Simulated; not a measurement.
# F-AlN-H chair bilayer (AB) in a perpendicular field

Wanted: the out-of-plane response of the F-AlN-H chair bilayer (AB). A positive field points along +c.

Method: plane-wave DFT, PBEsol-D3(BJ), built-in PAW.

## (1) The starting structure

The cell holds 8 atoms: 2 H, 2 N, 2 Al and 2 F. Its edges and angles: a = 3.168 Å, b = 3.168 Å, c = 27.380 Å, α = 90.0°, β = 90.0°, γ = 120.0°. Regions: layer 1: F-AlN-H chair, 4 atoms (1 H, 1 N, 1 Al and 1 F); layer 2: F-AlN-H chair, 4 atoms (1 H, 1 N, 1 Al and 1 F). Vacuum lies along c.

Structure file:

```cif
data_structure
_symmetry_space_group_name_H-M 'P 1'
_symmetry_Int_Tables_number 1
_cell_length_a 3.1680
_cell_length_b 3.1680
_cell_length_c 27.3800
_cell_angle_alpha 90.000
_cell_angle_beta 90.000
_cell_angle_gamma 120.000
_cell_volume 237.98
loop_
_atom_site_label
_atom_site_type_symbol
_atom_site_fract_x
_atom_site_fract_y
_atom_site_fract_z
_atom_site_occupancy
H1 H 0.66667 0.33333 0.32871 1
N2 N 0.66667 0.33333 0.36596 1
Al3 Al 0.33333 0.66667 0.38934 1
F4 F 0.33333 0.66667 0.45435 1
H5 H 0.00000 0.00000 0.54565 1
N6 N 0.00000 0.00000 0.58291 1
Al7 Al 0.66667 0.33333 0.60628 1
F8 F 0.66667 0.33333 0.67129 1
```

## (2) Relaxation

The starting cell is a guess, so the in-plane lattice and the atoms are relaxed first, with the slab cut off from its images along the normal. The program lengthens the vector along the normal by itself, so c and the volume that it reports differ from the typed ones.

Contents of input.yaml:

```yaml
crystal:
  lattice:
    - [3.168, 0.0, 0.0]
    - [-1.584, 2.7435684792, 0.0]
    - [0.0, 0.0, 27.38]
  atoms:
    - { symbol: H, position: [0.6666666667, 0.3333333333, 0.3287070855] }
    - { symbol: "N", position: [0.6666666667, 0.3333333333, 0.3659605551] }
    - { symbol: Al, position: [0.3333333333, 0.6666666667, 0.3893352812] }
    - { symbol: F, position: [0.3333333333, 0.6666666667, 0.4543462381] }
    - { symbol: H, position: [0.0, 0.0, 0.5456537619] }
    - { symbol: "N", position: [0.0, 0.0, 0.5829072316] }
    - { symbol: Al, position: [0.6666666667, 0.3333333333, 0.6062819576] }
    - { symbol: F, position: [0.6666666667, 0.3333333333, 0.6712929145] }
  periodic: [true, true, false]
kpoints:
  mp_grid: { grid: [12, 12, 1] }
hamiltonian:
  xc: pbesol
  dispersion: d3bj
scf:
  occupations: { method: fermi_dirac, width: 0.05 }
  convergence: { dr2_threshold: 1.0e-09 }
relax:
  f_tol: 0.004
  max_steps: 90
  cell: {}
output:
  write_potential: true
  write_density: true
  volumetric_format: npy
```

The run is started by

```
$ dft run input.yaml --threads 2 --pin off --max-ram 3072MiB --backend cpu --events-out ev --progress --plain --runs-dir out
```

Numbers of over 12 decimals in the logs are rounded to 6 here.

Output:

```text
Warning: crystal.periodic: the lattice vector that does not repeat stood 0.000° off the slab's normal, 27.380 Å along it as the deck builds it. The run solves the slab on a vector along the normal, 42.560 Å long, with every atom where it was (on the deck's vector they left 18.00 Å outside them, and the widest stretch free of ions among them is 2.50 Å). A fractional position that the run reports is one of the run's ce [...]
Warning: relax.cell: scf.convergence.dr2_threshold = 1e-9 eV is looser than the 2.13001392008e-10 eV advised for a relaxation that steers and ends on the stress (1e-10 eV for each atom of the cell: 8, times the square of relax.cell.stress_2d_tol = 0.05 N/m over 19.4 Å (the atoms' height at the walk's start and 5 Å past either face), 2.580e-2 GPa, over a crystal's default 0.05). What an SCF threshold leaves in a stress goes as its square root, and in the free energy as the threshold itself, and one threshold admits the most on a small cell: [figures from the program's tests cut] Set scf.convergence.dr2_threshold to 2.13001392008e-10 eV or tighter. [rest of the remark cut]
crystal.periodic: the lattice vector that does not repeat stood 0.000° off the slab's normal, 27.380 Å along it as the deck builds it. The run solves the slab on a vector along the normal, 42.560 Å long, with every atom where it was (on the deck's vector they left 18.00 Å outside them, and the widest stretch free of ions among them is 2.50 Å). A fractional position that the run reports is one of the run's cell, which [...]
Engine: dft, aarch64-unknown-linux-gnu
Pseudopotentials: kind: paw
Pseudopotential: H, paw, valence charge 1, recommended cutoff 420 eV (normal), H.paw
Pseudopotential: N, paw, valence charge 5, recommended cutoff 420 eV (normal), N.paw
Pseudopotential: Al, paw, valence charge 3, recommended cutoff 420 eV (normal), Al.paw
Pseudopotential: F, paw, valence charge 7, recommended cutoff 420 eV (normal), F.paw
Functional definition: PBEsol
  exchange = pbesol_x
  correlation = pbesol_c
Crystal: 8 atoms, lattice volume = 369.916 Å³
Basis set: ecut = 420 eV, 7187 PW (Γ), exchange–correlation on 48×48×576 points (8 copies of the dense FFT grid, shifted against one another)
Bands: 24, of which v1, the nominal top of the filled ones, is band 16 counted from 1 (15 counted from 0)
Symmetry: 6 space group operations
Space group: P3m1 (ITA 156), of the structure as read, at distance tolerance 7.2e-5 Å
k-points: 19 of 144 (time reversal used)
Non-local potential: H, projectors of the file, l = 0: 2, l = 1: 1
Non-local potential: N, projectors of the file, l = 0: 2, l = 1: 2, l = 2: 1
Non-local potential: Al, projectors of the file, l = 0: 2, l = 1: 2, l = 2: 1
Non-local potential: F, projectors of the file, l = 0: 2, l = 1: 2, l = 2: 1
PAW form: soft (Blöchl's): semilocal exchange-correlation on the pseudo side does not see the compensation charge
PAW frozen core: N, regenerated for the run's functional, and the local potential with it (the file was generated under x = pbe(κ = 0.804, μ = 0.219515), c = pbe(β = 0.066725))
PAW frozen core: Al, regenerated for the run's functional, and the local potential with it (the file was generated under x = pbe(κ = 0.804, μ = 0.219515), c = pbe(β = 0.066725))
PAW frozen core: F, regenerated for the run's functional, and the local potential with it (the file was generated under x = pbe(κ = 0.804, μ = 0.219515), c = pbe(β = 0.066725))
PAW one-centre angular grid: H, 110 points (default); XC on 64 Gauss nodes
PAW one-centre angular grid: N, 110 points (default); XC on 64 Gauss nodes
PAW one-centre angular grid: Al, 110 points (default); XC on 64 Gauss nodes
PAW one-centre angular grid: F, 110 points (default); XC on 64 Gauss nodes
Initial density: superposition of atomic densities (neutral atoms: chi_scale 0, normalization atom), corrected by the library's trained network
Initial wavefunctions: pseudopotential atomic-orbital guess
Functional: x = pbesol(κ = 0.804, μ = 0.123457), c = pbesol(β = 0.046)
SCF iter   1: F=—  HF=-3445.571757 eV  |F-HF|=—  |Δ(HF+E_count)|=         —  Δρ=5.22e-3  dr2=8.54e-1  ethr=1.77e-3  ⟨swp⟩=13.5  Hψ=3830  notcnv=0  defer=15
preconditioner: auto → Resta (q_TF=auto, 1.814 Å⁻¹)  ε∞=1.8  [insulator: Δε(μ)=0.551 eV  Ē_g=11.762 eV  σ=0.050 eV  W_gap=0.98  n_scr=24 (ndim 8)  ℏωp=10.6 eV  f_vac=0.721  D(μ)=0.01/eV (n_scr^D=0)  ε∞_Penn≈1.8  vacuum switching on, ρ_ref=1.0e-2 e/Å³]
SCF iter   2: F=—  HF=-3449.659105 eV  |F-HF|=—  |Δ(HF+E_count)|=    4.09e0  Δρ=1.12e-1  dr2=8.04e2  ethr=1.77e-3  ⟨swp⟩=3.7  Hψ=993  notcnv=0  defer=39  recentre
preconditioner: auto → LDOS  [metal: Δε(μ)=0.045 eV  Ē_g=9.059 eV  σ=0.050 eV  W_gap=0.22  n_scr=24 (ndim 8)  ℏωp=10.2 eV  f_vac=0.724  D(μ)=5.42/eV (n_scr^D=22)  β→1.0]
SCF iter   3: F=—  HF=-3445.558307 eV  |F-HF|=—  |Δ(HF+E_count)|=    4.10e0  Δρ=4.36e-3  dr2=8.37e-1  ethr=1.77e-3  ⟨swp⟩=3.5  Hψ=1038  notcnv=0  defer=12
SCF iter   4: F=—  HF=-3445.523487 eV  |F-HF|=—  |Δ(HF+E_count)|=   3.48e-2  Δρ=3.69e-3  dr2=7.28e-1  ethr=1.77e-3  ⟨swp⟩=1.9  Hψ=683  notcnv=0  defer=25
SCF iter   5: F=—  HF=-3445.476195 eV  |F-HF|=—  |Δ(HF+E_count)|=   4.73e-2  Δρ=2.59e-3  dr2=2.72e-1  ethr=1.77e-3  ⟨swp⟩=2.3  Hψ=670  notcnv=0  defer=27
SCF iter   6: F=—  HF=-3445.470543 eV  |F-HF|=—  |Δ(HF+E_count)|=   5.65e-3  Δρ=3.70e-3  dr2=6.96e-1  ethr=8.52e-4  ⟨swp⟩=3.2  Hψ=827  notcnv=0  defer=45  recentre
SCF iter   7: F=—  HF=-3445.464097 eV  |F-HF|=—  |Δ(HF+E_count)|=   6.45e-3  Δρ=1.94e-3  dr2=1.13e-1  ethr=8.52e-4  ⟨swp⟩=2.5  Hψ=618  notcnv=0  defer=42
SCF iter   8: F=—  HF=-3445.467876 eV  |F-HF|=—  |Δ(HF+E_count)|=   3.78e-3  Δρ=2.93e-3  dr2=3.37e-1  ethr=3.53e-4  ⟨swp⟩=2.5  Hψ=721  notcnv=0  defer=43  recentre
SCF iter   9: F=—  HF=-3445.471490 eV  |F-HF|=—  |Δ(HF+E_count)|=   3.61e-3  Δρ=3.65e-3  dr2=6.26e-1  ethr=3.53e-4  ⟨swp⟩=2.3  Hψ=520  notcnv=0  defer=43
SCF iter  10: F=—  HF=-3445.471259 eV  |F-HF|=—  |Δ(HF+E_count)|=   2.31e-4  Δρ=3.50e-3  dr2=5.87e-1  ethr=3.53e-4  ⟨swp⟩=2.3  Hψ=514  notcnv=0  defer=45
SCF iter  11: F=—  HF=-3445.466615 eV  |F-HF|=—  |Δ(HF+E_count)|=   4.64e-3  Δρ=2.24e-3  dr2=2.18e-1  ethr=3.53e-4  ⟨swp⟩=1.9  Hψ=475  notcnv=0  defer=45
SCF iter  12: F=—  HF=-3445.464767 eV  |F-HF|=—  |Δ(HF+E_count)|=   1.85e-3  Δρ=1.58e-3  dr2=1.03e-1  ethr=3.53e-4  ⟨swp⟩=1.8  Hψ=517  notcnv=0  defer=46
SCF iter  13: F=—  HF=-3445.463501 eV  |F-HF|=—  |Δ(HF+E_count)|=   1.27e-3  Δρ=9.68e-4  dr2=4.42e-2  ethr=3.22e-4  ⟨swp⟩=1.9  Hψ=589  notcnv=0  defer=45
[...]
relax step   6: F+E_penalty+E_count = -3446.01485979 eV  Δ(F+E_penalty+E_count) = +5.990e-5 eV  max|allowed force component| = 7.330e-3 eV/Å  Δτ_max = 0.0110 Å  P = -0.007 N/m  Ω = 360.205 Å³  energy of the carried Pulay correction = +9.354e-3 eV  fix = [c, alpha, beta]  reactions: c -0.000 N/m  (10 SCF iters, accepted)
relax step   7: F+E_penalty+E_count = -3446.01493061 eV  Δ(F+E_penalty+E_count) = -7.082e-5 eV  max|allowed force component| = 1.951e-3 eV/Å  Δτ_max = 0.0043 Å  P = -0.000 N/m  Ω = 360.163 Å³  energy of the carried Pulay correction = +9.395e-3 eV  fix = [c, alpha, beta]  reactions: c -0.000 N/m  (9 SCF iters, accepted)
relax step   8: F+E_penalty+E_count = -3446.00732956 eV  Δ(F+E_penalty+E_count) = +7.601e-3 eV  max|allowed force component| = 2.045e-3 eV/Å  Δτ_max = 0.0000 Å  P = -0.220 N/m  Ω = 360.163 Å³  fix = [c, alpha, beta]  reactions: c -0.000 N/m  stress off target by 2.20e-1 N/m on what of the cell is left free  SCF on the basis re-selected at this cell (its energy is not comparable with the rows above)  (8 SCF iters)
relax step   9: F+E_penalty+E_count = -3446.00781004 eV  Δ(F+E_penalty+E_count) = -4.805e-4 eV  max|allowed force component| = 3.902e-3 eV/Å  Δτ_max = 0.0021 Å  P = -0.081 N/m  Ω = 359.751 Å³  energy of the carried Pulay correction = +3.901e-4 eV  fix = [c, alpha, beta]  reactions: c -0.000 N/m  (9 SCF iters, accepted)
relax step  10: F+E_penalty+E_count = -3446.00802136 eV  Δ(F+E_penalty+E_count) = -2.113e-4 eV  max|allowed force component| = 1.247e-3 eV/Å  Δτ_max = 0.0003 Å  P = -0.003 N/m  Ω = 359.541 Å³  energy of the carried Pulay correction = +5.885e-4 eV  fix = [c, alpha, beta]  reactions: c -0.000 N/m  (8 SCF iters, accepted)
iter 1 solved again at ethr=5.88e-7 eV; its pass at ethr=3.10e-3 eV (dr2=1.88e-4 eV) is discarded
SCF iter   1: F=—  HF=-3446.007577 eV  |F-HF|=—  |Δ(HF+E_count)|=         —  Δρ=8.59e-6  dr2=6.39e-8  ethr=5.88e-7  ⟨swp⟩=5.0  Hψ=6071  notcnv=0
eigensolver tolerance schedule: the retry pair's looser diagonalisation over-reported the residual by 2945.41 of it (diagonalisation noise at 1.27 of the residual, at the tolerance the schedule requests for it); recorded, not acted on — ethr = c·dr2/N_el stays at c = 1.0e-1
preconditioner: auto → LDOS  [insulator: Δε(μ)=0.263 eV  Ē_g=11.926 eV  σ=0.050 eV  W_gap=0.56  n_scr=24 (ndim 8)  ℏωp=10.7 eV  f_vac=0.740  D(μ)=1.50/eV (n_scr^D=10)  ε∞_Penn≈1.8  β→1.0]
SCF iter   2: F=—  HF=-3446.007453 eV  |F-HF|=—  |Δ(HF+E_count)|=   1.24e-4  Δρ=6.61e-6  dr2=9.65e-8  ethr=2.00e-10  ⟨swp⟩=5.0  Hψ=1516  notcnv=0
SCF iter   3: F=—  HF=-3446.007453 eV  |F-HF|=—  |Δ(HF+E_count)|=  2.69e-10  Δρ=3.13e-6  dr2=1.85e-8  ethr=2.00e-10  ⟨swp⟩=2.1  Hψ=704  notcnv=0
SCF iter   4: F=—  HF=-3446.007453 eV  |F-HF|=—  |Δ(HF+E_count)|=   8.99e-9  Δρ=1.84e-6  dr2=5.71e-9  ethr=5.79e-11  ⟨swp⟩=3.1  Hψ=799  notcnv=0
SCF iter   5: F=—  HF=-3446.007453 eV  |F-HF|=—  |Δ(HF+E_count)|=  2.88e-10  Δρ=4.49e-7  dr2=1.09e-9  ethr=1.78e-11  ⟨swp⟩=2.4  Hψ=772  notcnv=0
SCF iter   6: F=-3446.007453 eV  HF=-3446.007453 eV  |F-HF|=9.46e-11  |Δ(HF+E_count)|=  3.37e-11  Δρ=7.81e-8  dr2=3.84e-11  ethr=3.13e-12  ⟨swp⟩=16.0  Hψ=3714  notcnv=0
SCF 11 converged in 6 iterations: F = -3446.007453 eV  dr2 = 3.84e-11
relax step  11: F+E_penalty+E_count = -3446.00745341 eV  Δ(F+E_penalty+E_count) = +5.679e-4 eV  max|allowed force component| = 1.233e-3 eV/Å  Δτ_max = 0.0000 Å  P = -0.011 N/m  Ω = 359.541 Å³  fix = [c, alpha, beta]  reactions: c -0.000 N/m  stress off target by 1.06e-2 N/m on what of the cell is left free  SCF on the basis re-selected at this cell (its energy is not comparable with the rows above)  (6 SCF iters)
basis re-selected at this cell: Δ(F+E_penalty+E_count) = +5.679e-4 eV, ΔP = -0.008 N/m vs the last step (what re-selecting the basis moved, of the pressure what is left beyond the Pulay correction that the steps carried, after the strain that the cell walked since its last selection, with what the two solves' SCF thresholds leave and, on support functions, any second-order correction that the steps lacked; it is no m [...]
WARN: The output density's exchange-correlation potential varies sharply where the density is thin. Do not read a vacuum level from v_tot or v_xc, or from such a field of the output density. On a cell that repeats whose density bears no net charge and no dipole along the vacuum's axis use v_es (v_loc + v_h of the components); under efield.dipole_correction with no amplitude use v_es + v_field, which holds any externa [...]
SCF converged after 6 iterations
Free energy (F): -3446.007453 eV
Harris-Foulkes:  -3446.007453 eV  (|F-HF|=9.46e-11)
Internal energy: -3445.994486 eV  (E = F + TS)
E sigma→0 (E₀):  -3446.000970 eV
Entropy (-TS):   -0.012968 eV (-1.621 meV/atom)
Fermi energy:    -6.737815 eV
--- Per-component energies (eV) ---
  E_band       = -468.612108
  E_kinetic    = 755.625128
  E_local      = -83085.406301  (includes V_loc(G=0)·N_el)
  E_nonlocal   = 262.468559
  E_hartree    = 41107.843743
  E_xc         = -373.545729
  E_vxc        = -436.866182  (∫ρ·V_xc dr)
  E_paw        = -1544.347119  (= ΣΔE_a)
  E_vpaw       = -180.121850  (= ΣTr[D̂ρ^β])
  E_aug_tail   = 0.001806  (compensation charges beyond the density's cutoff)
  E_ewald      = 39431.744781
  E_disp       = -0.558716  (pairwise vdW)
  E_core_change = 0.179361  (= ΣΔE_core)
  E_smearing   = -0.012968  (= −TS)
  E_closure    = 0.000000  (closes the sum)
  Σ components = -3446.007453   (vs F -3446.007453, Δ=0.00e0)
--- Forces (eV/Å), atoms counted from 1 ---
  atom   1  H      0.00000000    -0.00000000    -0.00001173
  atom   2  N     -0.00000000     0.00000000    -0.00004045
  atom   3  Al     0.00000000    -0.00000000    -0.00005200
  atom   4  F     -0.00000000     0.00000000    -0.00010976
  atom   5  H     -0.00000000    -0.00000000     0.00006671
  atom   6  N     -0.00000000     0.00000000     0.00086862
  atom   7  Al     0.00000000    -0.00000000    -0.00124523
  atom   8  F     -0.00000000     0.00000000     0.00042722
  max |Σ_I F_I| component: 9.66e-5 eV/Å
--- 2D stress c σ (N/m, compression-positive) ---
       -0.010641       0.000000      -0.000000
        0.000000      -0.010641      -0.000000
       -0.000000      -0.000000      -0.000000
  P = ½ c Tr σ = -0.0106 N/m
--- Band table (eV; the first three rows and the last of 19) ---
  k-point 0: bands = [... 12 lower, -7.1018, -7.1018, -7.0077, -6.7509, -6.7509, -5.1026, -4.3335, -3.5532, ... 4 higher]
  k-point 1: bands = [... 12 lower, -7.3471, -7.1646, -6.9422, -6.8117, -6.7676, -4.8971, -4.1526, -3.3923, ... 4 higher]
  k-point 2: bands = [... 12 lower, -7.9978, -7.3288, -7.2189, -6.8141, -6.3437, -4.3859, -3.6740, -3.0656, ... 4 higher]
  k-point 18: bands = [... 12 lower, -9.9912, -8.2485, -7.6872, -7.6020, -2.5229, -2.0449, -1.7605, -0.8560, ... 4 higher]
  the weakly bound empty levels are not read free of the cell's end (no_gap_told)
--- Relaxed structure (9 steps of the walk, 9 accepted, 2 SCFs on fresh bases) ---
  F+E_penalty+E_count = -3446.00745341 eV   max|allowed force component| = 1.233e-3 eV/Å   (the final SCF, on the basis selected at the relaxed cell)
  cell:  # Å, volume = 359.5410 Å³
    - [3.123260, 0.0, 0]
    - [-1.561630, 2.704822, 0]
    - [0, 0, 42.55999999604]
  atoms:
    - { symbol: H, position: [0.666667, 0.333333, 0.222458] }
    - { symbol: N, position: [0.666667, 0.333333, 0.246732] }
    - { symbol: Al, position: [0.333333, 0.666667, 0.261374] }
    - { symbol: F, position: [0.333333, 0.666667, 0.300058] }
    - { symbol: H, position: [-3.962750822432811e-17, -1.85037170760089e-17, 0.341455] }
    - { symbol: N, position: [-3.92303218243156e-17, -1.85037170760089e-17, 0.365651] }
    - { symbol: Al, position: [0.666667, 0.333333, 0.380680] }
    - { symbol: F, position: [0.666667, 0.333333, 0.419187] }
```

Elapsed: 2.1 min, on 2 threads of Arm Neoverse V2, shared host; peak memory 0.59 GiB; 4.2 min of CPU time.

The steps of the relaxation:

| step | energy less that of the first step (eV) | largest force component (eV/Å) | volume (Å³) |
| --- | --- | --- | --- |
| 1 | 0.0000 | 2.8247 | 369.92 |
| 2 | -0.3469 | 1.8525 | 365.74 |
| 3 | -0.5122 | 0.9130 | 359.68 |
| 4 | -0.5520 | 0.1576 | 359.98 |
| 5 | -0.5532 | 0.0251 | 360.13 |
| 6 | -0.5531 | 0.0073 | 360.20 |
| 7 | -0.5532 | 0.0020 | 360.16 |
| 8* | -0.5456 | 0.0020 | 360.16 |
| 9 | -0.5460 | 0.0039 | 359.75 |
| 10 | -0.5463 | 0.0012 | 359.54 |
| 11* | -0.5457 | 0.0012 | 359.54 |

Relaxation steps marked * repeat the geometry before them on a plane-wave basis chosen anew for their cell, so energy and pressure can jump there.

The run keeps the 6 symmetry operations that it works with, so distortions that break them were not tested.

| cell as run | before | after | change |
| --- | --- | --- | --- |
| a (Å) | 3.168 | 3.123 | -1.4 % |
| b (Å) | 3.168 | 3.123 | -1.4 % |

The atoms that moved most (Å, along periodic axes as changes of fractional coordinates times the final cell, across vacuum about the mean position):

| atom | dx | dy | dz | length |
| --- | --- | --- | --- | --- |
| F8 | 0.000 | 0.000 | -0.539 | 0.539 |
| N2 | 0.000 | 0.000 | 0.481 | 0.481 |
| H1 | 0.000 | 0.000 | 0.468 | 0.468 |
| Al3 | 0.000 | 0.000 | 0.464 | 0.464 |
| H5 | 0.000 | 0.000 | -0.408 | 0.408 |
| Al7 | 0.000 | 0.000 | -0.398 | 0.398 |
| N6 | 0.000 | 0.000 | -0.398 | 0.398 |
| F4 | 0.000 | 0.000 | 0.330 | 0.330 |

Numbers from this step:

- energy at zero smearing: -3446.0010 eV

The lattice constant a goes from 3.168 to 3.123 Å.

(Continued in part 2 of 3.)

[Logs are printed without paths, hosts, clocks, repeated set-up lines and the standing remarks that a program may print on its own settings, such as how far it seeks lower states.]

[Hosts, paths, dates, database ids (printed as entryN), source tags and the programs' standing remarks are cut or masked in the printed files.]

[Maps of the electrostatic potential energy from the program leave out the sawtooth potential of an applied field or a dipole correction, so their vacuum need not be flat; planar profiles and work functions include it.]
